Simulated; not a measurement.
# Amorphous B2O3: valence band and core levels, part 3 of 7

Wanted: XPS lines and valence band of amorphous B2O3, from a random start taken through short hot and cool dynamics.

DFT, PBEsol, plane-wave PAW, scalar-relativistic; PAW set soft_1.

So far. Step 3 (Dynamics at 2600 K): Beyond half the shortest lattice vector, 3.8 Å, g(r) counts periodic images.

### Step 4. Dynamics at 1430 K

A short run with the thermostat set to 1430 K, starting from rest and too brief to equilibrate, lets it settle further; the cutoff and mesh are cut down, since only a plausible structure is wanted.

File input.yaml:

```yaml
crystal:
  lattice:
    - [7.5910226672, 0.0, 0.0]
    - [0.0, 7.5910226672, 0.0]
    - [0.0, 0.0, 7.5910226672]
  atoms:
    - { symbol: B, position: [0.8648002324, 0.8726966856, 0.5031433591] }
    - { symbol: B, position: [0.2192213232, 0.2344516304, 0.2864932433] }
    - { symbol: B, position: [0.2292014579, 0.3080521754, -0.0678292026] }
    - { symbol: B, position: [0.8356043668, 0.6447303988, 0.3299384061] }
    - { symbol: B, position: [0.6257041602, 0.7398224035, 0.8913088874] }
    - { symbol: B, position: [0.8443293732, 0.1916460697, 0.6026232717] }
    - { symbol: B, position: [0.5537323195, 0.8340579716, 0.4250777445] }
    - { symbol: B, position: [0.6216974517, 0.9678637639, 0.0961743468] }
    - { symbol: B, position: [0.6640716474, 0.2483335742, 0.2813710485] }
    - { symbol: B, position: [0.712256029, 0.4531619642, 0.8107225408] }
    - { symbol: B, position: [0.4051210687, 0.4367634052, 0.7326805841] }
    - { symbol: B, position: [0.5329313041, 0.4917509631, 0.4141684397] }
    - { symbol: B, position: [0.3545151153, 0.7972695779, 0.6726316144] }
    - { symbol: B, position: [0.1313396778, 1.016940267, 0.710256099] }
    - { symbol: O, position: [0.5583189205, 0.4204609478, 0.2752368751] }
    - { symbol: O, position: [0.5349759693, 0.858395195, 1.2116210665] }
    - { symbol: O, position: [0.8332695215, 0.3111456046, 0.7531711974] }
    - { symbol: O, position: [0.389147338, 0.7936923133, 0.4807015377] }
    - { symbol: O, position: [0.954280912, 0.745298521, 1.4265480777] }
    - { symbol: O, position: [0.2548315632, 1.2968607689, 0.1026123923] }
    - { symbol: O, position: [0.7856610509, 0.236343575, 0.4115035486] }
    - { symbol: O, position: [-0.3162637363, 0.8977702189, 0.9194699016] }
    - { symbol: O, position: [-0.1695871672, 0.5991290079, 0.1711047847] }
    - { symbol: O, position: [-0.3409621097, 0.140133388, 0.145823131] }
    - { symbol: O, position: [0.1710518403, 1.141879661, 0.8381054435] }
    - { symbol: O, position: [0.5522010483, 0.3977248303, 0.813665474] }
    - { symbol: O, position: [0.7347158193, 0.6006052219, 0.8658382288] }
    - { symbol: O, position: [0.1932902907, 0.8459857423, 0.7069732188] }
    - { symbol: O, position: [0.247398155, 0.4257734551, -0.1954880996] }
    - { symbol: O, position: [-0.0340584207, 1.0386902958, 0.6132629048] }
    - { symbol: O, position: [0.2266059622, 0.1302235502, 0.4144765004] }
    - { symbol: O, position: [0.6759605416, 0.6122549226, 0.4574183358] }
    - { symbol: O, position: [0.4241095229, 0.7252744325, -0.1887373357] }
    - { symbol: O, position: [-0.3068590514, 0.9187033083, 0.5586223814] }
    - { symbol: O, position: [0.4488770884, 0.4523936387, 0.5496769717] }
kpoints:
  mp_grid: { grid: [1, 1, 1] }
scf:
  occupations: { method: fermi_dirac, width: 0.1 }
  n_extra_bands: 23
hamiltonian:
  xc: pbesol
  pseudopotentials: { kind: paw, paw: { folder: soft_1 }, xc_functional: pbe }
output:
  forces: true
basis:
  ecutwfc: 320
md:
  timestep: 1.5
  n_steps: 396
  ensemble: nvt_langevin
  temperature: 1430
  seed: 1
```

Command:

```sh
$ dft run input.yaml --threads 8 --pin off --max-ram 23552MiB --backend cpu --events-out ev --progress --plain --runs-dir out
```

Numbers of over 12 decimals in the logs are rounded to 6 here.

Output:

```text
[...]
Crystal: 35 atoms, lattice volume = 437.422 Å³
Basis set: ecut = 320 eV, 5695 PW (Γ), exchange–correlation on 90×90×90 points (8 copies of the dense FFT grid, shifted against one another)
Bands: 107, of which v1, the nominal top of the filled ones, is band 84 counted from 1 (83 counted from 0)
Symmetry: 1 space group operations
k-points: 1
[...]
SCF iter   1: F=—  HF=-13938.333358 eV  |F-HF|=—  |Δ(HF+E_count)|=         —  Δρ=1.09e-1  dr2=4.81e1  ethr=3.10e-3  ⟨swp⟩=7.0  Hψ=491  notcnv=0
[...]
SCF iter  14: F=-13923.861141 eV  HF=-13923.861141 eV  |F-HF|=1.84e-9  |Δ(HF+E_count)|=  8.35e-10  Δρ=1.27e-6  dr2=6.99e-9  ethr=2.08e-11  ⟨swp⟩=2.0  Hψ=360  notcnv=0
SCF 1 converged in 14 iterations: F = -13923.861141 eV  dr2 = 6.99e-9
[...]
md step     0: t =     0.00 fs  T =     0.0 K  F+E_penalty+E_count = -13923.86114119 eV  E_kin = 0.000000 eV  (14 SCF iters)
[...]
SCF iter   8: F=-13924.494294 eV  HF=-13924.494294 eV  |F-HF|=4.17e-8  |Δ(HF+E_count)|=   6.14e-8  Δρ=2.39e-6  dr2=3.11e-8  ethr=2.08e-11  ⟨swp⟩=3.0  Hψ=454  notcnv=0
SCF 2 converged in 8 iterations: F = -13924.494294 eV  dr2 = 3.11e-8
md step     1: t =     1.50 fs  T =   165.4 K  F+E_penalty+E_count = -13924.49429445 eV  E_kin = 0.748366 eV  (8 SCF iters)
[...]
SCF iter  10: F=-13926.059151 eV  HF=-13926.059151 eV  |F-HF|=9.17e-9  |Δ(HF+E_count)|=   2.63e-8  Δρ=1.72e-6  dr2=1.30e-8  ethr=2.08e-11  ⟨swp⟩=5.0  Hψ=346  notcnv=0
SCF 3 converged in 10 iterations: F = -13926.059151 eV  dr2 = 1.30e-8
md step     2: t =     3.00 fs  T =   540.3 K  F+E_penalty+E_count = -13926.05915127 eV  E_kin = 2.444481 eV  (10 SCF iters)
[... from here on, the SCF cycles and remarks between the steps are left out ...]
md step     3: t =     4.50 fs  T =   968.8 K  F+E_penalty+E_count = -13927.84844300 eV  E_kin = 4.382929 eV  (10 SCF iters)
md step     4: t =     6.00 fs  T =  1284.0 K  F+E_penalty+E_count = -13929.24118491 eV  E_kin = 5.809058 eV  (11 SCF iters)
md step     5: t =     7.50 fs  T =  1403.7 K  F+E_penalty+E_count = -13929.97604774 eV  E_kin = 6.350282 eV  (8 SCF iters)
md step     6: t =     9.00 fs  T =  1484.0 K  F+E_penalty+E_count = -13930.10471376 eV  E_kin = 6.713929 eV  (8 SCF iters)
md step     7: t =    10.50 fs  T =  1437.6 K  F+E_penalty+E_count = -13929.85033114 eV  E_kin = 6.503728 eV  (8 SCF iters)
md step     8: t =    12.00 fs  T =  1350.3 K  F+E_penalty+E_count = -13929.51306621 eV  E_kin = 6.108975 eV  (7 SCF iters)
md step     9: t =    13.50 fs  T =  1290.9 K  F+E_penalty+E_count = -13929.37613618 eV  E_kin = 5.839947 eV  (8 SCF iters)
md step    10: t =    15.00 fs  T =  1281.3 K  F+E_penalty+E_count = -13929.50412860 eV  E_kin = 5.796594 eV  (11 SCF iters)
md step    11: t =    16.50 fs  T =  1349.2 K  F+E_penalty+E_count = -13929.65138055 eV  E_kin = 6.103714 eV  (8 SCF iters)
md step    12: t =    18.00 fs  T =  1441.6 K  F+E_penalty+E_count = -13929.67438079 eV  E_kin = 6.522161 eV  (8 SCF iters)
md step    13: t =    19.50 fs  T =  1386.1 K  F+E_penalty+E_count = -13929.63047414 eV  E_kin = 6.270977 eV  (9 SCF iters)
md step    14: t =    21.00 fs  T =  1379.0 K  F+E_penalty+E_count = -13929.62860760 eV  E_kin = 6.238522 eV  (8 SCF iters)
md step    15: t =    22.50 fs  T =  1448.4 K  F+E_penalty+E_count = -13929.63222215 eV  E_kin = 6.552494 eV  (8 SCF iters)
md step    16: t =    24.00 fs  T =  1365.6 K  F+E_penalty+E_count = -13929.53783615 eV  E_kin = 6.178198 eV  (8 SCF iters)
md step    17: t =    25.50 fs  T =  1369.2 K  F+E_penalty+E_count = -13929.38303270 eV  E_kin = 6.194563 eV  (8 SCF iters)
md step    18: t =    27.00 fs  T =  1252.3 K  F+E_penalty+E_count = -13929.09851300 eV  E_kin = 5.665707 eV  (8 SCF iters)
md step    19: t =    28.50 fs  T =  1120.5 K  F+E_penalty+E_count = -13928.81119773 eV  E_kin = 5.069055 eV  (9 SCF iters)
md step    20: t =    30.00 fs  T =  1170.1 K  F+E_penalty+E_count = -13928.91137208 eV  E_kin = 5.293675 eV  (11 SCF iters)
md step    21: t =    31.50 fs  T =  1315.9 K  F+E_penalty+E_count = -13929.42642223 eV  E_kin = 5.953253 eV  (8 SCF iters)
md step    22: t =    33.00 fs  T =  1498.9 K  F+E_penalty+E_count = -13930.01448833 eV  E_kin = 6.781361 eV  (8 SCF iters)
md step    23: t =    34.50 fs  T =  1664.8 K  F+E_penalty+E_count = -13930.32173003 eV  E_kin = 7.531530 eV  (8 SCF iters)
md step    24: t =    36.00 fs  T =  1692.9 K  F+E_penalty+E_count = -13930.22333831 eV  E_kin = 7.658744 eV  (8 SCF iters)
md step    25: t =    37.50 fs  T =  1684.9 K  F+E_penalty+E_count = -13929.93213798 eV  E_kin = 7.622695 eV  (8 SCF iters)
md step    26: t =    39.00 fs  T =  1583.7 K  F+E_penalty+E_count = -13929.64636733 eV  E_kin = 7.164833 eV  (8 SCF iters)
md step    27: t =    40.50 fs  T =  1531.6 K  F+E_penalty+E_count = -13929.37965570 eV  E_kin = 6.928886 eV  (8 SCF iters)
md step    28: t =    42.00 fs  T =  1488.5 K  F+E_penalty+E_count = -13929.20315519 eV  E_kin = 6.733928 eV  (8 SCF iters)
md step    29: t =    43.50 fs  T =  1469.1 K  F+E_penalty+E_count = -13929.09653575 eV  E_kin = 6.646441 eV  (8 SCF iters)
md step    30: t =    45.00 fs  T =  1501.5 K  F+E_penalty+E_count = -13928.96751981 eV  E_kin = 6.793149 eV  (11 SCF iters)
md step    31: t =    46.50 fs  T =  1388.3 K  F+E_penalty+E_count = -13928.76648215 eV  E_kin = 6.280619 eV  (8 SCF iters)
md step    32: t =    48.00 fs  T =  1360.6 K  F+E_penalty+E_count = -13928.52880536 eV  E_kin = 6.155551 eV  (8 SCF iters)
md step    33: t =    49.50 fs  T =  1314.1 K  F+E_penalty+E_count = -13928.32125705 eV  E_kin = 5.945327 eV  (8 SCF iters)
md step    34: t =    51.00 fs  T =  1330.5 K  F+E_penalty+E_count = -13928.29034649 eV  E_kin = 6.019213 eV  (8 SCF iters)
md step    35: t =    52.50 fs  T =  1418.7 K  F+E_penalty+E_count = -13928.57515379 eV  E_kin = 6.418135 eV  (9 SCF iters)
md step    36: t =    54.00 fs  T =  1577.0 K  F+E_penalty+E_count = -13929.12333306 eV  E_kin = 7.134514 eV  (10 SCF iters)
md step    37: t =    55.50 fs  T =  1745.9 K  F+E_penalty+E_count = -13929.73465496 eV  E_kin = 7.898560 eV  (9 SCF iters)
md step    38: t =    57.00 fs  T =  1856.3 K  F+E_penalty+E_count = -13930.14215523 eV  E_kin = 8.398304 eV  (8 SCF iters)
md step    39: t =    58.50 fs  T =  1766.9 K  F+E_penalty+E_count = -13930.19628671 eV  E_kin = 7.993663 eV  (8 SCF iters)
[...]
md step    52: t =    78.00 fs  T =  1294.2 K  F+E_penalty+E_count = -13927.95229686 eV  E_kin = 5.854985 eV  (8 SCF iters)
md step    53: t =    79.50 fs  T =  1126.1 K  F+E_penalty+E_count = -13927.22157586 eV  E_kin = 5.094504 eV  (8 SCF iters)
md step    54: t =    81.00 fs  T =  1055.9 K  F+E_penalty+E_count = -13926.82023078 eV  E_kin = 4.777165 eV  (8 SCF iters)
md step    55: t =    82.50 fs  T =  1061.3 K  F+E_penalty+E_count = -13927.14319105 eV  E_kin = 4.801402 eV  (8 SCF iters)
md step    56: t =    84.00 fs  T =  1307.1 K  F+E_penalty+E_count = -13928.09843759 eV  E_kin = 5.913505 eV  (9 SCF iters)
md step    57: t =    85.50 fs  T =  1436.8 K  F+E_penalty+E_count = -13929.11050257 eV  E_kin = 6.500241 eV  (8 SCF iters)
md step    58: t =    87.00 fs  T =  1569.4 K  F+E_penalty+E_count = -13929.68686576 eV  E_kin = 7.099914 eV  (8 SCF iters)
md step    59: t =    88.50 fs  T =  1557.8 K  F+E_penalty+E_count = -13929.60752867 eV  E_kin = 7.047823 eV  (9 SCF iters)
md step    60: t =    90.00 fs  T =  1398.7 K  F+E_penalty+E_count = -13929.10615924 eV  E_kin = 6.328081 eV  (11 SCF iters)
md step    61: t =    91.50 fs  T =  1305.9 K  F+E_penalty+E_count = -13928.75165094 eV  E_kin = 5.908081 eV  (8 SCF iters)
md step    62: t =    93.00 fs  T =  1302.3 K  F+E_penalty+E_count = -13928.87545599 eV  E_kin = 5.891670 eV  (8 SCF iters)
SCF iter   1: F=—  HF=-13929.363338 eV  |F-HF|=—  |Δ(HF+E_count)|=         —  Δρ=1.16e-3  dr2=3.19e-3  ethr=2.83e-5  ⟨swp⟩=4.0  Hψ=339  notcnv=0  defer=7
[...]
SCF iter   8: F=-13929.362651 eV  HF=-13929.362651 eV  |F-HF|=7.93e-10  |Δ(HF+E_count)|=   3.79e-8  Δρ=2.04e-6  dr2=1.59e-8  ethr=2.08e-11  ⟨swp⟩=5.0  Hψ=343  notcnv=0
SCF 64 converged in 8 iterations: F = -13929.362651 eV  dr2 = 1.59e-8
md step    63: t =    94.50 fs  T =  1445.1 K  F+E_penalty+E_count = -13929.36265088 eV  E_kin = 6.537932 eV  (8 SCF iters)
SCF iter   1: F=—  HF=-13929.923937 eV  |F-HF|=—  |Δ(HF+E_count)|=         —  Δρ=1.53e-3  dr2=6.77e-3  ethr=1.90e-5  ⟨swp⟩=5.0  Hψ=336  notcnv=0  defer=8
[...]
SCF iter   9: F=-13
```

It took 2.9 min on 8 threads of Arm Neoverse V2, shared host; peak memory 0.43 GiB.

The trajectory, sampled:

```tsv
time (fs)	T (K)	potential (meV/atom)
0.0	0	0.0
39.0	1584	-165.3
79.5	1126	-96.0
118.5	1260	-158.2
159.0	1937	-194.1
198.0	2260	-215.8
237.0	2499	-226.9
277.5	1751	-225.1
316.5	2059	-254.9
357.0	1491	-238.6
396.0	1649	-263.8
435.0	1678	-200.1
475.5	1499	-245.3
514.5	1430	-224.1
555.0	1530	-240.3
594.0	1669	-254.6
```

Mean square displacement at the end: B 0.96 Å², O 1.1 Å².

Positions (Å) and forces (eV/Å) at 594.0 fs:

```xyz
35
Lattice="7.591 0.000 0.000 0.000 7.591 0.000 0.000 0.000 7.591" Properties=species:S:1:pos:R:3:forces:R:3 pbc="T T T"
B     5.970    6.887    4.688   -1.525    1.140    1.167
B    -0.149    3.599    1.694   -1.533    2.056   -2.780
B     0.780    2.422   -0.476   -1.831    1.311    2.732
B     5.715    4.978    3.051    3.011    0.517   -1.515
B     4.449    5.529    6.746    1.050   -2.252   -2.809
B     6.844    2.486    3.605    2.863   -0.176   -0.508
B     3.689    6.813    3.620    1.010   -0.452    1.745
B     4.455    6.819    1.283    1.406    5.042    1.594
B     5.246    1.450    2.381    2.859    0.128    3.391
B     5.439    3.574    5.589    0.268   -1.347   -0.203
B     2.951    2.949    5.578   -1.767   -0.753    1.218
B     3.954    3.204    3.601   -2.738    1.491    0.724
B     2.381    6.470    5.521   -0.343   -1.349   -0.338
B     0.251    7.595    6.329   -4.728    1.886    0.692
O     4.253    2.146    2.857   -2.441    3.166    1.364
O     3.853    6.304    9.950   -0.649   -0.473   -0.999
O     6.572    3.120    4.811   -0.914   -0.267   -0.346
O     2.456    6.578    4.151   -0.759    1.620    0.067
O     6.201    6.095   11.275    4.349   -3.551   -2.787
O     0.162   11.206    0.366    2.004   -3.810   -1.928
O     6.457    1.274    3.015    0.177    2.260    2.033
O    -3.067    6.467    7.623    1.118    0.920    2.345
O    -1.268    4.432    1.886   -1.849    1.281    2.174
O    -2.597    0.576    1.567   -2.350   -7.313   -6.947
O     0.227    8.739    7.112    0.205    1.336   -0.125
O     4.301    2.810    5.817    0.294   -0.727    0.151
O     5.524    4.656    6.362   -0.677    2.407    1.077
O     1.294    6.834    6.269    2.519   -1.475   -0.930
O     1.892    2.725   -1.087    3.077    0.665   -1.465
O    -1.142    7.319    5.889    3.887    0.059   -0.410
O     0.332    2.959    2.716    0.056   -1.272    3.324
O     4.651    4.456    3.661   -2.900   -3.463    1.062
O     3.358    5.640   -1.611   -1.060   -1.459   -0.001
O    -2.891    7.284    4.488   -4.798    1.977   -0.442
O     2.593    3.117    4.306    2.709    0.874   -2.325
```

From the last frames. Pair distribution g(r) against r; read off at these points:

```tsv
r (Å)	O–O	O–B	B–B
0.03	0	0	0
0.23	0	0	0
0.37	0	0	0
0.56	0	0	0
0.76	0	0	0
0.96	0	0	0
1.10	0	0	0
1.30	0	7.83	0
1.49	0	2.09	0
1.69	0	0	0
1.83	0	0	0
2.03	0	0.0543	0
2.23	2.22	0.0900	1.08
2.29	3.96	0.170	2.04
2.36	3.21	0.281	1.08
2.42	3.54	0.265	0.455
2.56	1.04	0.409	5.93
2.76	0.821	0.498	0.704
2.96	0.952	0.842	0.842
3.09	0.997	0.771	0.210
3.29	0.742	1.32	0.186
3.49	0.586	1.85	0.385
3.62	0.363	1.72	0.867
3.82	1.02	1.16	0.825
4.02	0.883	0.773	0.704
4.22	1.09	0.589	1.28
4.35	1.21	0.624	1.59
4.55	1.66	0.581	0.840
4.75	1.38	0.780	1.16
4.95	0.995	1.01	1.06
5.08	0.403	0.863	0.854
5.28	0.575	1.12	0.863
```

Beyond half the shortest lattice vector, 3.8 Å, g(r) counts periodic images.

Numbers from this step:

```yaml
free_energy: -13932.7710 eV
fermi_energy: 3.128 eV
gap_by_band_count: 5.145 eV
```

[end of part 3 of 7]

[Logs are printed without paths, hosts, clocks, repeated set-up lines and the standing remarks that a program may print on its own settings, such as how far it seeks lower states.]

[Hosts, paths, dates, database ids (printed as entryN), source tags and the programs' standing remarks are cut or masked in the printed files.]

[Maps of the electrostatic potential energy from the program leave out the sawtooth potential of an applied field or a dipole correction, so their vacuum need not be flat; work functions include it.]
